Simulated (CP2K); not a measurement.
# Core excitations of methyl acetate, part 3 of 3

Aim: the absorption lines of gas-phase methyl acetate (C K edge), atom by atom, and how they depend on functional, basis and the core-level correction.

CP2K 2026.2; core excitations of methyl acetate by linear-response TDDFT with core-valence separation.

So far. Step 4 (GW2X correction, C K edge): Against PBEh(45%) in aug-cc-pVDZ, the leading lines move by +6.71 eV (C1, to 291.63), +6.71 eV (C3, to 290.24) and +6.55 eV (C4, to 291.56). Step 5 (Another functional, C K edge): Against PBEh(45%) in aug-cc-pVDZ, the leading lines move by +4.04 eV (C1, to 288.96), +3.56 eV (C3, to 287.09) and +4.53 eV (C4, to 289.54); the strength of C1's goes from 0.0413 to 0.0616. The next line of C1 over the strength cut lies 1.66 eV higher, against 0.85.

**7. Full TDDFT, C K edge**

Level of this step: core excitations by linear-response TDDFT with core-valence separation, all-electron GAPW, PBEh(45%) (CP2K).

Changed: the Tamm–Dancoff approximation dropped. The orbitals of the earlier run with this functional and basis are copied in, so most of the SCF is skipped.

The input, run.inp:

```
&GLOBAL
  PROJECT mol
  RUN_TYPE ENERGY
  PRINT_LEVEL LOW
  PREFERRED_DIAG_LIBRARY SCALAPACK
&END GLOBAL
&FORCE_EVAL
  &DFT
    BASIS_SET_FILE_NAME EMSL_BASIS_SETS
    POTENTIAL_FILE_NAME POTENTIAL
    AUTO_BASIS RI_XAS MEDIUM
    CHARGE 0
    &MGRID
      CUTOFF 300
      REL_CUTOFF 50
      NGRIDS 5
    &END MGRID
    &QS
      METHOD GAPW
    &END QS
    &POISSON
      PERIODIC NONE
      PSOLVER WAVELET
    &END POISSON
    &SCF
      SCF_GUESS RESTART
      EPS_SCF 1.0E-07
      MAX_SCF 60
    &END SCF
    &XC
      &XC_FUNCTIONAL
        &HYB_GGA_XC_PBEH
          _BETA 0.45
        &END HYB_GGA_XC_PBEH
      &END XC_FUNCTIONAL
      &HF
        FRACTION 0.45
        &MEMORY
          MAX_MEMORY 6000
        &END MEMORY
      &END HF
    &END XC
    &XAS_TDP
      &DONOR_STATES
        DEFINE_EXCITED BY_INDEX
        ATOM_LIST 1 3 4
        STATE_TYPES 1s 1s 1s
        N_SEARCH 5
        LOCALIZE
      &END DONOR_STATES
      TAMM_DANCOFF F
      N_EXCITED 30
      GRID C 150 200
      &KERNEL
        RI_REGION 3
        &XC_FUNCTIONAL
          &HYB_GGA_XC_PBEH
            _BETA 0.45
          &END HYB_GGA_XC_PBEH
        &END XC_FUNCTIONAL
        &EXACT_EXCHANGE
          FRACTION 0.45
        &END EXACT_EXCHANGE
      &END KERNEL
    &END XAS_TDP
    &LOCALIZE
    &END LOCALIZE
  &END DFT
  &SUBSYS
    &CELL
      ABC 13 13 13
      PERIODIC NONE
    &END CELL
    &TOPOLOGY
      &CENTER_COORDINATES
      &END CENTER_COORDINATES
    &END TOPOLOGY
    &COORD
      C     1.851201    0.258926    0.107485
      O     0.483275    0.165731    0.579841
      C    -0.437471   -0.119639   -0.389043
      C    -1.824054   -0.204293    0.196935
      O    -0.141717   -0.280179   -1.561067
      H     1.944755    1.060112   -0.636404
      H     2.448905    0.480775    0.996115
      H     2.163882   -0.689036   -0.347849
      H    -2.542105   -0.427022   -0.596948
      H    -2.086348    0.742778    0.686048
      H    -1.860323   -0.988153    0.964888
    &END COORD
    &KIND C
      BASIS_SET aug-cc-pVDZ
      POTENTIAL ALL
    &END KIND
    &KIND O
      BASIS_SET aug-cc-pVDZ
      POTENTIAL ALL
    &END KIND
    &KIND H
      BASIS_SET aug-cc-pVDZ
      POTENTIAL ALL
    &END KIND
  &END SUBSYS
&END FORCE_EVAL
```

The run is started by

```
$ OMP_NUM_THREADS=4 cp2k.psmp -i run.inp -o run.out
```

Numbers of over 12 decimals in the logs are rounded to 6 here.

The program printed:

```text
 [... SCF ...]
 Total energy:                                              -268.136435
 [...]
  # Start of calculations for donor state of type 1s for atom   3 of kind C
    The following localized MO(s) have been associated with the donor state(s)
    based on the overlap with the components of a minimal STO basis:
                                             Spin   MO index     overlap(sum)
                                                1          3          0.99821
[...]
Mulliken population analysis retricted to the associated MO(s) yields:
                                                  Spin  MO index     charge
                                                     1         4      0.994
    Calculations done:
    First singlet XAS excitation energy (eV):                284.921336
  !===========================================================================!
  !     End of TDDFPT driven X-rays absorption spectroscopy calculations      !
  !===========================================================================!
 ENERGY| Total FORCE_EVAL ( QS ) energy [hartree]           -268.136435
```

Elapsed: 17 s, on 4 threads of Arm Neoverse V1, shared host; peak memory 1.9 GiB; 48 s of CPU time.

Against PBEh(45%) in aug-cc-pVDZ, the leading lines stay where they were.

**8. Another input, C K edge**

In this try the input is made faulty on purpose, to show what that does.

The input, run.inp:

```
&GLOBAL
  PROJECT mol
  RUN_TYPE ENERGY
  PRINT_LEVEL LOW
  PREFERRED_DIAG_LIBRARY SCALAPACK
&END GLOBAL
&FORCE_EVAL
  &DFT
    BASIS_SET_FILE_NAME EMSL_BASIS_SETS
    POTENTIAL_FILE_NAME POTENTIAL
    AUTO_BASIS RI_XAS MEDIUM
    CHARGE 0
    &MGRID
      CUTOFF 300
      REL_CUTOFF 50
      NGRIDS 5
    &END MGRID
    &QS
      METHOD GAPW
    &END QS
    &POISSON
      PERIODIC NONE
      PSOLVER WAVELET
    &END POISSON
    &SCF
      SCF_GUESS ATOMIC
      EPS_SCF 1.0E-07
      MAX_SCF 60
    &END SCF
    &XC
      &XC_FUNCTIONAL
        &HYB_GGA_XC_PBEH
          _BETA 0.45
        &END HYB_GGA_XC_PBEH
      &END XC_FUNCTIONAL
      &HF
        FRACTION 0.45
        &MEMORY
          MAX_MEMORY 6000
        &END MEMORY
      &END HF
    &END XC
    &XAS_TDP
      &DONOR_STATES
        DEFINE_EXCITED BY_INDEX
        ATOM_LIST 1 3 4
        STATE_TYPES 1s 1s 1s
        N_SEARCH 5
        LOCALIZE
      &END DONOR_STATES
      TAMM_DANCOFF T
      N_EXCITED 30
      GRID C 150 200
      &KERNEL
        RI_REGION 3
        &XC_FUNCTIONAL
          &HYB_GGA_XC_PBEH
            _BETA 0.45
          &END HYB_GGA_XC_PBEH
        &END XC_FUNCTIONAL
        &EXACT_EXCHANGE
          FRACTION 0.45
        &END EXACT_EXCHANGE
      &END KERNEL
    &END XAS_TDP
    &LOCALIZE
    &END LOCALIZE
  &END DFT
  &SUBSYS
    &CELL
      ABC 7 7 7
      PERIODIC NONE
    &END CELL
    &TOPOLOGY
      &CENTER_COORDINATES
      &END CENTER_COORDINATES
    &END TOPOLOGY
    &COORD
      C     1.851201    0.258926    0.107485
      O     0.483275    0.165731    0.579841
      C    -0.437471   -0.119639   -0.389043
      C    -1.824054   -0.204293    0.196935
      O    -0.141717   -0.280179   -1.561067
      H     1.944755    1.060112   -0.636404
      H     2.448905    0.480775    0.996115
      H     2.163882   -0.689036   -0.347849
      H    -2.542105   -0.427022   -0.596948
      H    -2.086348    0.742778    0.686048
      H    -1.860323   -0.988153    0.964888
    &END COORD
    &KIND C
      BASIS_SET aug-cc-pVDZ
      POTENTIAL ALL
    &END KIND
    &KIND O
      BASIS_SET aug-cc-pVDZ
      POTENTIAL ALL
    &END KIND
    &KIND H
      BASIS_SET aug-cc-pVDZ
      POTENTIAL ALL
    &END KIND
  &END SUBSYS
&END FORCE_EVAL
```

The program printed:

```text
 [... SCF ...]
 *** WARNING in pw/ps_wavelet_methods.F:234 :: Density non-zero on the ***
 *** edges of the unit cell: wrong results in WAVELET solver           ***
 *** WARNING in pw/ps_wavelet_methods.F:234 :: Density non-zero on the ***
 *** edges of the unit cell: wrong results in WAVELET solver           ***
 *** WARNING in pw/ps_wavelet_methods.F:234 :: Density non-zero on the ***
 *** edges of the unit cell: wrong results in WAVELET solver           ***
 *** WARNING in pw/ps_wavelet_methods.F:234 :: Density non-zero on the ***
[...]
Mulliken population analysis retricted to the associated MO(s) yields:
                                                  Spin  MO index     charge
                                                     1         4      0.994
    Calculations done:
    First singlet XAS excitation energy (eV):                280.040296
  !===========================================================================!
  !     End of TDDFPT driven X-rays absorption spectroscopy calculations      !
  !===========================================================================!
 ENERGY| Total FORCE_EVAL ( QS ) energy [hartree]           -268.141967
[key lines of the parts left out:]
Total energy:                                              -268.141967
```

Wall time 26 s (4 threads); peak memory 1.3 GiB; 86 s of CPU time.

The input has a fault: the box is far too small for the diffuse states. Against PBEh(45%) in aug-cc-pVDZ, the leading lines move by -3.92 eV (C1, to 281.00) and +0.03 eV (C3, to 283.56); the strength of C1's goes from 0.0413 to 0.0022, so the two may not be the same state. For C4 the rule picks another line of the list in the two runs, so no shift is given. The next line of C1 over the strength cut lies 3.90 eV higher, against 0.85.

```tsv
atom	energy (eV)	states	strength, one atom
C1 (bonded to O and 3 H)	281.00	1	0.0022
	284.90	1	0.0348
	285.67	1	0.0151
	285.77	1	0.0091
C3 (bonded to C and 2 O)	283.56	1	0.0760
	288.52	1	0.0021
	289.35	1	0.0027
	289.68	1	0.0082
C4 (bonded to C and 3 H)	278.81	1	0.0022
	283.57	1	0.0021
	284.22	1	0.0065
	284.63	1	0.0102
```

**9. The C K edge level by level**

```tsv
level	exact exchange (%)	C1 (eV)	C3 (eV)	C4 (eV)
PBEh(45%)	45	284.92	283.53	285.01*
PBEh(60%)	60	288.96	287.09	289.54*
PBEh(45%) + GW2X	45	291.63	290.24	291.56*
```

Leading lines; a star marks one with a weaker line over the strength cut below it.

**10. Results**

| Quantity | Value |
| --- | --- |
| C 1s ionisation energy, PBEh(45%) + GW2X | C1 294.08, C3 296.44 and C4 292.80 eV |
| C K edge, leading lines, PBEh(45%) + GW2X | C1 291.63 eV, C3 290.24 eV and C4 291.56 eV |

In words: At the C K edge the leading line of C1 moves from 284.9 eV (PBEh(45%)) to 289.0 eV (PBEh(60%)); with GW2X it lies at 291.6 eV (PBEh(45%)). At PBEh(45%) + GW2X the leading lines run from C3 (bonded to C and 2 O) to C1 (bonded to O and 3 H) over 1.39 eV. Lines are vertical, at one geometry, with no vibrational structure. GW2X ionisation energies and lines can be off by 1 to 2 eV either way, and a good line position may hide errors that cancel. These values hold no scalar relativity, about 0.1 eV for C 1s. Rydberg lines, and the discretised continuum above threshold, depend on the basis and the box.

[Banner, clock and machine lines of the logs are left out without a mark of their own.]

[Logs are printed without paths, hosts, clocks, repeated set-up lines and the standing remarks that a program may print on its own settings, such as how far it seeks lower states.]

[Hosts, paths, dates, database ids (printed as entryN), source tags and the programs' standing remarks are cut or masked in the printed files.]
